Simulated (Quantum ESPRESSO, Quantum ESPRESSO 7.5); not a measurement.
# puckered SnS, 1 layer, stepped through strain along the second axis

Aim: how the results for puckered SnS, 1 layer change with strain along the second axis.

Method: plane-wave DFT, PBE, GBRV ultrasoft pseudopotentials, in Quantum ESPRESSO 7.5.

## (1) Set-up

The cell holds 4 atoms: 2 Sn and 2 S. Cell: a = 4.300 Å, b = 4.080 Å, c = 17.638 Å, α = 90.0°, β = 90.0°, γ = 90.0°. It derives from SnS. Vacuum lies along c.

Set-up: Cell and atoms are first relaxed; each strained cell is then held, the other axis too, and the atoms relax in it. A periodic run with 15 Å of vacuum in the starting cell gives the vacuum levels, and bands follow along a path.

Members -2, -1, 0, 1 and 2 took the same steps and show in the table alone.

## (2) Variable-cell relaxation of the reference

What the set-up leaves free in this member is relaxed.

ref.relax.in reads:

```
&control
  prefix = 'ref.relax'
  outdir = './out'
  pseudo_dir = './pseudo'
  nstep = 80
  forc_conv_thr = 0.0004
  calculation = 'vc-relax'
  etot_conv_thr = 1e-06
/
&system
  ibrav = 0
  nat = 4
  ntyp = 2
  ecutwfc = 50
  ecutrho = 250
  occupations = 'smearing'
  smearing = 'fd'
  degauss = 0.004
/
&electrons
  conv_thr = 1e-09
  mixing_beta = 0.4
  electron_maxstep = 120
  mixing_mode = 'plain'
/
&ions
/
&cell
  cell_dofree = '2Dxy'
  press_conv_thr = 0.3
/
ATOMIC_SPECIES
  Sn  118.7100  sn_pbe_v1.4.uspp.F.UPF
  S   32.0600  s_pbe_v1.4.uspp.F.UPF
CELL_PARAMETERS angstrom
  4.30000000000000 0.00000000000000 0.00000000000000
  0.00000000000000 4.08000000000000 0.00000000000000
  0.00000000000000 0.00000000000000 17.63760000000000
ATOMIC_POSITIONS crystal
  Sn  0.060000000000 0.000000000000 0.425227922166
  S   0.440000000000 0.500000000000 0.430897627795
  S   0.940000000000 0.000000000000 0.569102372205
  Sn  0.560000000000 0.500000000000 0.574772077834
K_POINTS automatic
  8 8 1 0 0 0
```

Launch:

```console
$ OMP_NUM_THREADS=1 mpirun -n 4 pw.x -nk 4 -in ref.relax.in > ref.relax.out
```

The log of the run:

```text
Program PWSCF v.7.5 starts
[citation notice left out]

     Parallel version (MPI & OpenMP), running on       4 processor cores
     Number of MPI processes:                 4
     Threads/MPI process:                     1

     MPI processes distributed on     1 nodes
[...]
Current dimensions of program PWSCF are:
     Max number of different atomic species (ntypx) = 10
     Max number of k-points (npk) =  40000
     Max angular momentum in pseudopotentials (lmaxx) =  4
     Message from routine setup:
     using ibrav=0 with symmetry is DISCOURAGED, use correct ibrav instead

     K-points division:     npool     =       4
     Subspace diagonalization in iterative solution of the eigenvalue problem:
     a serial algorithm will be used

     G-vector sticks info
     --------------------
     sticks:   dense  smooth     PW     G-vecs:    dense   smooth      PW
     Sum        1255    1007    289               139445    99821   15685

     Using Slab Decomposition

     bravais-lattice index     =            0
     lattice parameter (alat)  =       8.1258  a.u.
     unit-cell volume          =    2088.1645 (a.u.)^3
     number of atoms/cell      =            4
     number of atomic types    =            2
     number of electrons       =        40.00
     number of Kohn-Sham states=           24
     kinetic-energy cutoff     =      50.0000  Ry
     charge density cutoff     =     250.0000  Ry
     scf convergence threshold =      1.0E-09
     mixing beta               =       0.4000
     number of iterations used =            8  plain     mixing
     energy convergence thresh.=      1.0E-06
     force convergence thresh. =      4.0E-04
     press convergence thresh. =      3.0E-01
     Exchange-correlation=  SLA  PW   PBX  PBC
                           (   1   4   3   4   0   0   0)
     nstep                     =           80

     celldm(1)=   8.125822  celldm(2)=   0.000000  celldm(3)=   0.000000
     celldm(4)=   0.000000  celldm(5)=   0.000000  celldm(6)=   0.000000

     crystal axes: (cart. coord. in units of alat)
               a(1) = (   1.000000   0.000000   0.000000 )
               a(2) = (   0.000000   0.948837   0.000000 )
               a(3) = (   0.000000   0.000000   4.101767 )

     reciprocal axes: (cart. coord. in units 2 pi/alat)
               b(1) = (  1.000000  0.000000  0.000000 )
               b(2) = (  0.000000  1.053922  0.000000 )
               b(3) = (  0.000000  0.000000  0.243797 )

     PseudoPot. # 1 for Sn read from file:
     ./pseudo/sn_pbe_v1.4.uspp.F.UPF
     Pseudo is Ultrasoft + core correction, Zval = 14.0
     Generated by new atomic code, or converted to UPF format
     Using radial grid of  891 points,  6 beta functions with:
                l(1) =   0
                l(2) =   0
                l(3) =   1
                l(4) =   1
                l(5) =   2
                l(6) =   2
     Q(r) pseudized with  8 coefficients,  rinner =    1.350   1.350   1.350
                                                       1.350   1.350

     PseudoPot. # 2 for S  read from file:
     ./pseudo/s_pbe_v1.4.uspp.F.UPF
     Pseudo is Ultrasoft + core correction, Zval =  6.0
     Generated by new atomic code, or converted to UPF format
     Using radial grid of  907 points,  6 beta functions with:
                l(1) =   0
                l(2) =   0
                l(3) =   1
                l(4) =   1
                l(5) =   2
                l(6) =   2
     Q(r) pseudized with  8 coefficients,  rinner =    1.300   1.300   1.300
                                                       1.300   1.300

     atomic species   valence    mass     pseudopotential
     Sn               14.00   118.71000     Sn( 1.00)
     S                 6.00    32.06000     S ( 1.00)

      4 Sym. Ops. (no inversion) found ( 2 have fractional translation)

   Cartesian axes

     site n.     atom                  positions (alat units)
         1        Sn     tau(   1) = (   0.0600000   0.0000000   1.7441860  )
         2        S      tau(   2) = (   0.4400000   0.4744186   1.7674419  )
         3        S      tau(   3) = (   0.9400000   0.0000000   2.3343256  )
         4        Sn     tau(   4) = (   0.5600000   0.4744186   2.3575814  )

     number of k points=    25  Fermi-Dirac smearing, width (Ry)=  0.0040
                       cart. coord. in units 2pi/alat
        k(    1) = (   0.0000000   0.0000000   0.0000000), wk =   0.0312500
        k(    2) = (   0.0000000   0.1317402   0.0000000), wk =   0.0625000
        k(    3) = (   0.0000000   0.2634804   0.0000000), wk =   0.0625000
        k(    4) = (   0.0000000   0.3952206   0.0000000), wk =   0.0625000
        k(    5) = (   0.0000000  -0.5269608   0.0000000), wk =   0.0312500
        k(    6) = (   0.1250000   0.0000000   0.0000000), wk =   0.0625000
        k(    7) = (   0.1250000   0.1317402   0.0000000), wk =   0.1250000
        k(    8) = (   0.1250000   0.2634804   0.0000000), wk =   0.1250000
        k(    9) = (   0.1250000   0.3952206   0.0000000), wk =   0.1250000
        k(   10) = (   0.1250000  -0.5269608   0.0000000), wk =   0.0625000
[...]
k(   25) = (  -0.5000000  -0.5269608   0.0000000), wk =   0.0312500

     Dense  grid:   139445 G-vectors     FFT dimensions: (  48,  40, 180)

     Smooth grid:    99821 G-vectors     FFT dimensions: (  40,  36, 160)

     Estimated max dynamical RAM per process >     248.68 MB

     Estimated total dynamical RAM >     892.60 MB

     Check: negative core charge=   -0.000002

     Initial potential from superposition of free atoms

     starting charge      37.9998, renormalised to      40.0000

     negative rho (up, down):  2.801E-04 0.000E+00
     Starting wfcs are   26 randomized atomic wfcs

     total cpu time spent up to now is        4.9 secs

     per-process dynamical memory:   128.7 Mb

     Self-consistent Calculation

     iteration #  1     ecut=    50.00 Ry     beta= 0.40
     Davidson diagonalization with overlap
     ethr =  1.00E-02,  avg # of iterations =  3.3

     negative rho (up, down):  1.121E-04 0.000E+00

     total cpu time spent up to now is        9.0 secs

     total energy              =    -366.57509251 Ry
     estimated scf accuracy    <       1.28833252 Ry

     iteration #  2     ecut=    50.00 Ry     beta= 0.40
[...]
negative rho (up, down):  2.048E-04 0.000E+00

[...]
total energy              =    -366.76919626 Ry
     estimated scf accuracy    <       0.11038810 Ry

     iteration #  3     ecut=    50.00 Ry     beta= 0.40
[...]
Sn               0.5534794427        0.5000000000        0.5760146290

[...]
NEW-OLD atomic charge density approx. for the potential
     New effective cutoffs (rho, wfc):  249.83   49.99

     Check: negative core charge=   -0.000002

     negative rho (up, down):  4.221E-04 0.000E+00

     total cpu time spent up to now is      108.1 secs

     per-process dynamical memory:   136.7 Mb

     Self-consistent Calculation

     iteration #  1     ecut=    50.00 Ry     beta= 0.40
     Davidson diagonalization with overlap
     ethr =  1.00E-06,  avg # of iterations = 11.0

     negative rho (up, down):  4.238E-04 0.000E+00

     total cpu time spent up to now is      119.1 secs

     total energy              =    -366.80017908 Ry
     estimated scf accuracy    <       0.00016337 Ry

[...]
iteration #  8     ecut=    50.00 Ry     beta= 0.40
[...]
negative rho (up, down):  4.308E-04 0.000E+00

[...]
End of self-consistent calculation

[...]
the Fermi energy is     0.0222 ev

!    total energy              =    -366.80020471 Ry
     estimated scf accuracy    <          4.2E-10 Ry
     smearing contrib. (-TS)   =      -0.00000001 Ry
     internal energy E=F+TS    =    -366.80020470 Ry

     The total energy is F=E-TS. E is the sum of the following terms:
     one-electron contribution =   -1065.92491341 Ry
     hartree contribution      =     545.26701464 Ry
     xc contribution           =    -102.80616116 Ry
     ewald contribution        =     256.66385523 Ry

     convergence has been achieved in   8 iterations

     negative rho (up, down):  4.308E-04 0.000E+00

     Forces acting on atoms (cartesian axes, Ry/au):

     atom    1 type  1   force =    -0.01491628    0.00000000   -0.01209101
     atom    2 type  2   force =     0.01491628    0.00000000    0.00296259
     atom    3 type  2   force =     0.01491628    0.00000000   -0.00296259
     atom    4 type  1   force =    -0.01491628    0.00000000    0.01209101

     Total force =     0.034640     Total SCF correction =     0.000060

     Computing stress (Cartesian axis) and pressure

     negative rho (up, down):  4.308E-04 0.000E+00
          total   stress  (Ry/bohr**3)                   (kbar)     P=        2.02
   0.00003081   0.00000000   0.00000000            4.53        0.00        0.00
   0.00000000   0.00001502   0.00000000            0.00        2.21        0.00
   0.00000000   0.00000000  -0.00000471            0.00        0.00       -0.69

     Energy error            =      2.8E-03 Ry
     Gradient error          =      1.5E-02 Ry/Bohr
     Cell gradient error     =      4.5E+00 kbar

     number of scf cycles    =   3
     number of bfgs steps    =   2

     enthalpy           old  =    -366.7974375865 Ry
     enthalpy           new  =    -366.8002047081 Ry

     CASE: enthalpy          _new < enthalpy          _old

     new trust radius        =       0.0529544382 bohr
     new conv_thr            =       0.0000000004 Ry

     new unit-cell volume =   2108.38149 a.u.^3 (   312.42990 Ang^3 )
     density =      1.60266 g/cm^3

CELL_PARAMETERS (angstrom)
   4.324781755   0.000000000   0.000000000
   0.000000000   4.095895882   0.000000000
   0.000000000   0.000000000  17.637600000

ATOMIC_POSITIONS (crystal)
Sn               0.0484073382        0.0000000000        0.4229931919
S                0.4515926618        0.5000000000        0.4312044696
S                0.9515926618        0.0000000000        0.5687955304
Sn               0.5484073382        0.5000000000        0.5770068081

[...]
NEW-OLD atomic charge density approx. for the potential
     New effective cutoffs (rho, wfc):  249.82   49.98

     Check: negative core charge=   -0.000002

     negative rho (up, down):  4.274E-04 0.000E+00

     total cpu time spent up to now is      156.5 secs

     per-process dynamical memory:   136.7 Mb

[...]
!    total energy              =    -366.80286616 Ry
[...]
Total force =     0.020032     Total SCF correction =     0.000016
[...]
number of bfgs steps    =   3
[...]
new trust radius        =       0.0640488428 bohr
[...]
!    total energy              =    -366.80422972 Ry
[...]
Total force =     0.008730     Total SCF correction =     0.000008
[...]
number of bfgs steps    =   4
[...]
new trust radius        =       0.0195343439 bohr
[...]
!    total energy              =    -366.80447711 Ry
[...]
Total force =     0.007391     Total SCF correction =     0.000009
[...]
number of bfgs steps    =   5
[...]
new trust radius        =       0.0292975936 bohr
[...]
!    total energy              =    -366.80487001 Ry
[...]
!    total energy              =    -366.80655310 Ry
[...]
Total force =     0.002583     Total SCF correction =     0.000014
[...]
number of bfgs steps    =  16
[...]
new trust radius        =       0.0195986452 bohr
[...]
Self-consistent Calculation

     iteration #  1     ecut=    50.00 Ry     beta= 0.40
     Davidson diagonalization with overlap
     ethr =  1.00E-06,  avg # of iterations =  7.8

     Threshold (ethr) on eigenvalues was too large:
     Diagonalizing with lowered threshold

     Davidson diagonalization with overlap
     ethr =  7.19E-08,  avg # of iterations =  4.1

     negative rho (up, down):  3.050E-04 0.000E+00

     total cpu time spent up to now is      940.4 secs

     total energy              =    -366.80658251 Ry
     estimated scf accuracy    <       0.00002550 Ry

[...]
iteration # 10     ecut=    50.00 Ry     beta= 0.40
[...]
negative rho (up, down):  3.048E-04 0.000E+00

[...]
End of self-consistent calculation

          k = 0.0000 0.0000 0.0000 ( 12493 PWs)   bands (ev):

   -21.5020 -21.4942 -21.4829 -21.4774 -21.4681 -21.4393 -21.4308 -21.4257
   -21.4172 -21.4114 -13.8070 -12.3292  -6.7871  -4.7599  -4.2232  -3.6999
    -3.5220  -2.2954  -2.2158  -0.5939   1.0343   3.1421   3.1480   3.8535

          k = 0.0000 0.1332 0.0000 ( 12499 PWs)   bands (ev):

   -21.4986 -21.4917 -21.4847 -21.4799 -21.4657 -21.4395 -21.4314 -21.4246
   -21.4188 -21.4114 -13.7176 -12.3130  -6.9970  -5.1841  -4.1397  -3.6143
    -3.3757  -2.2567  -1.8498  -0.6920   1.1720   3.0586   3.3580   3.4035

          k = 0.0000 0.2665 0.0000 ( 12439 PWs)   bands (ev):

   -21.4915 -21.4890 -21.4851 -21.4842 -21.4604 -21.4405 -21.4319 -21.4226
   -21.4212 -21.4111 -13.4631 -12.3057  -7.4182  -6.0553  -3.8501  -3.3412
    -3.0169  -2.1236  -1.1990  -0.9758   1.5734   1.8896   2.7775   3.2562

          k = 0.0000 0.3997 0.0000 ( 12436 PWs)   bands (ev):

   -21.4929 -21.4918 -21.4817 -21.4798 -21.4542 -21.4434 -21.4317 -21.4267
   -21.4168 -21.4113 -13.0912 -12.4113  -7.6659  -6.9060  -3.4064  -2.9634
    -2.6239  -2.0912  -1.2350  -0.6902   0.9931   2.1536   2.1616   2.3279

          k = 0.0000-0.5329 0.0000 ( 12454 PWs)   bands (ev):

   -21.4942 -21.4942 -21.4786 -21.4786 -21.4482 -21.4482 -21.4298 -21.4298
   -21.4131 -21.4131 -12.6967 -12.6967  -7.4942  -7.4942  -2.9571  -2.9571
    -2.3223  -2.3223  -0.9643  -0.9643   1.2862   1.2862   2.1980   2.1980

          k = 0.1276 0.0000 0.0000 ( 12481 PWs)   bands (ev):

   -21.5007 -21.4934 -21.4839 -21.4786 -21.4653 -21.4391 -21.4303 -21.4255
   -21.4176 -21.4122 -13.7283 -12.3310  -7.0230  -5.2551  -4.0986  -3.4533
    -3.4184  -2.1611  -1.8469  -0.7211   1.1800   2.9927   3.2757   3.4486

[...]
-21.4131 -21.4131 -12.5469 -12.5469  -7.1178  -7.1178  -4.147
[key lines of the parts left out:]
total energy              =    -366.80658705 Ry
the Fermi energy is     0.2668 ev
convergence has been achieved in  11 iterations
```

Run time: 21 min. Hardware: 4 MPI ranks of Intel Xeon Platinum 8259CL at 2.50GHz (Skylake/Cascade Lake), shared host; peak memory 1.1 GiB; 84 min of CPU time.

Relaxation path (22 of 23):

| step | energy less that of the first step (eV) | largest force (eV/Å) | volume (Å³) |
| --- | --- | --- | --- |
| 1 | 0.0000 | 0.8234 | 309.43 |
| 2 | -0.0456 | 0.6581 | 310.42 |
| 3 | -0.0832 | 0.4937 | 311.33 |
| 4 | -0.1194 | 0.2734 | 312.43 |
| 5 | -0.1380 | 0.1487 | 313.24 |
| 6 | -0.1414 | 0.1334 | 312.97 |
| 7 | -0.1467 | 0.1063 | 311.91 |
| 8 | -0.1541 | 0.0685 | 309.56 |
| 9 | -0.1607 | 0.0840 | 305.73 |
| 10 | -0.1632 | 0.1024 | 303.66 |
| 11 | -0.1659 | 0.1080 | 301.61 |
| 13 | -0.1682 | 0.0523 | 300.57 |
| 14 | -0.1687 | 0.0292 | 300.51 |
| 15 | -0.1690 | 0.0378 | 300.39 |
| 16 | -0.1693 | 0.0387 | 300.20 |
| 17 | -0.1696 | 0.0337 | 299.95 |
| 18 | -0.1701 | 0.0322 | 299.76 |
| 19 | -0.1704 | 0.0190 | 299.83 |
| 20 | -0.1706 | 0.0081 | 300.07 |
| 21 | -0.1706 | 0.0071 | 300.19 |
| 22 | -0.1706 | 0.0062 | 300.24 |
| 23 | -0.1479 | 0.0063 | 300.24 |

| cell as run | before | after | change |
| --- | --- | --- | --- |
| a (Å) | 4.300 | 4.207 | -2.2 % |
| b (Å) | 4.080 | 4.047 | -0.8 % |

The atoms that moved most (Å, along periodic axes as changes of fractional coordinates times the final cell, across vacuum about the mean position):

| atom | dx | dy | dz | length |
| --- | --- | --- | --- | --- |
| Sn1 | -0.117 | 0.000 | -0.134 | 0.178 |
| Sn4 | -0.117 | 0.000 | 0.134 | 0.178 |
| S2 | 0.117 | 0.000 | 0.094 | 0.150 |
| S3 | 0.117 | 0.000 | -0.094 | 0.150 |

Final coordinates:

```cif
data_structure
_symmetry_space_group_name_H-M 'P 1'
_symmetry_Int_Tables_number 1
_cell_length_a 4.2065
_cell_length_b 4.0467
_cell_length_c 17.6376
_cell_angle_alpha 90.000
_cell_angle_beta 90.000
_cell_angle_gamma 90.000
_cell_volume 300.24
loop_
_atom_site_label
_atom_site_type_symbol
_atom_site_fract_x
_atom_site_fract_y
_atom_site_fract_z
_atom_site_occupancy
Sn1 Sn 0.03224 0.00000 0.41762 1
S2 S 0.46776 0.50000 0.43621 1
S3 S 0.96776 0.00000 0.56379 1
Sn4 Sn 0.53224 0.50000 0.58238 1
```

 The last row is no step: it is a fresh SCF in the final cell with a new plane-wave basis, +23 meV from the row before, a sign that the cell is biased by the basis (Pulay stress).

Read from the output:

```
free energy  : -4990.6357 eV
Fermi energy : 0.262 eV
```

(Part 1 of 6 ends here.)

[Logs are printed without paths, hosts, clocks, repeated set-up lines and the standing remarks that a program may print on its own settings, such as how far it seeks lower states.]

[Hosts, paths, dates, database ids (printed as entryN), source tags and the programs' standing remarks are cut or masked in the printed files.]

[Maps of the electrostatic potential energy from the unnamed code leave out the sawtooth potential of an applied field or a dipole correction, so their vacuum need not be flat; planar profiles and work functions include it.]
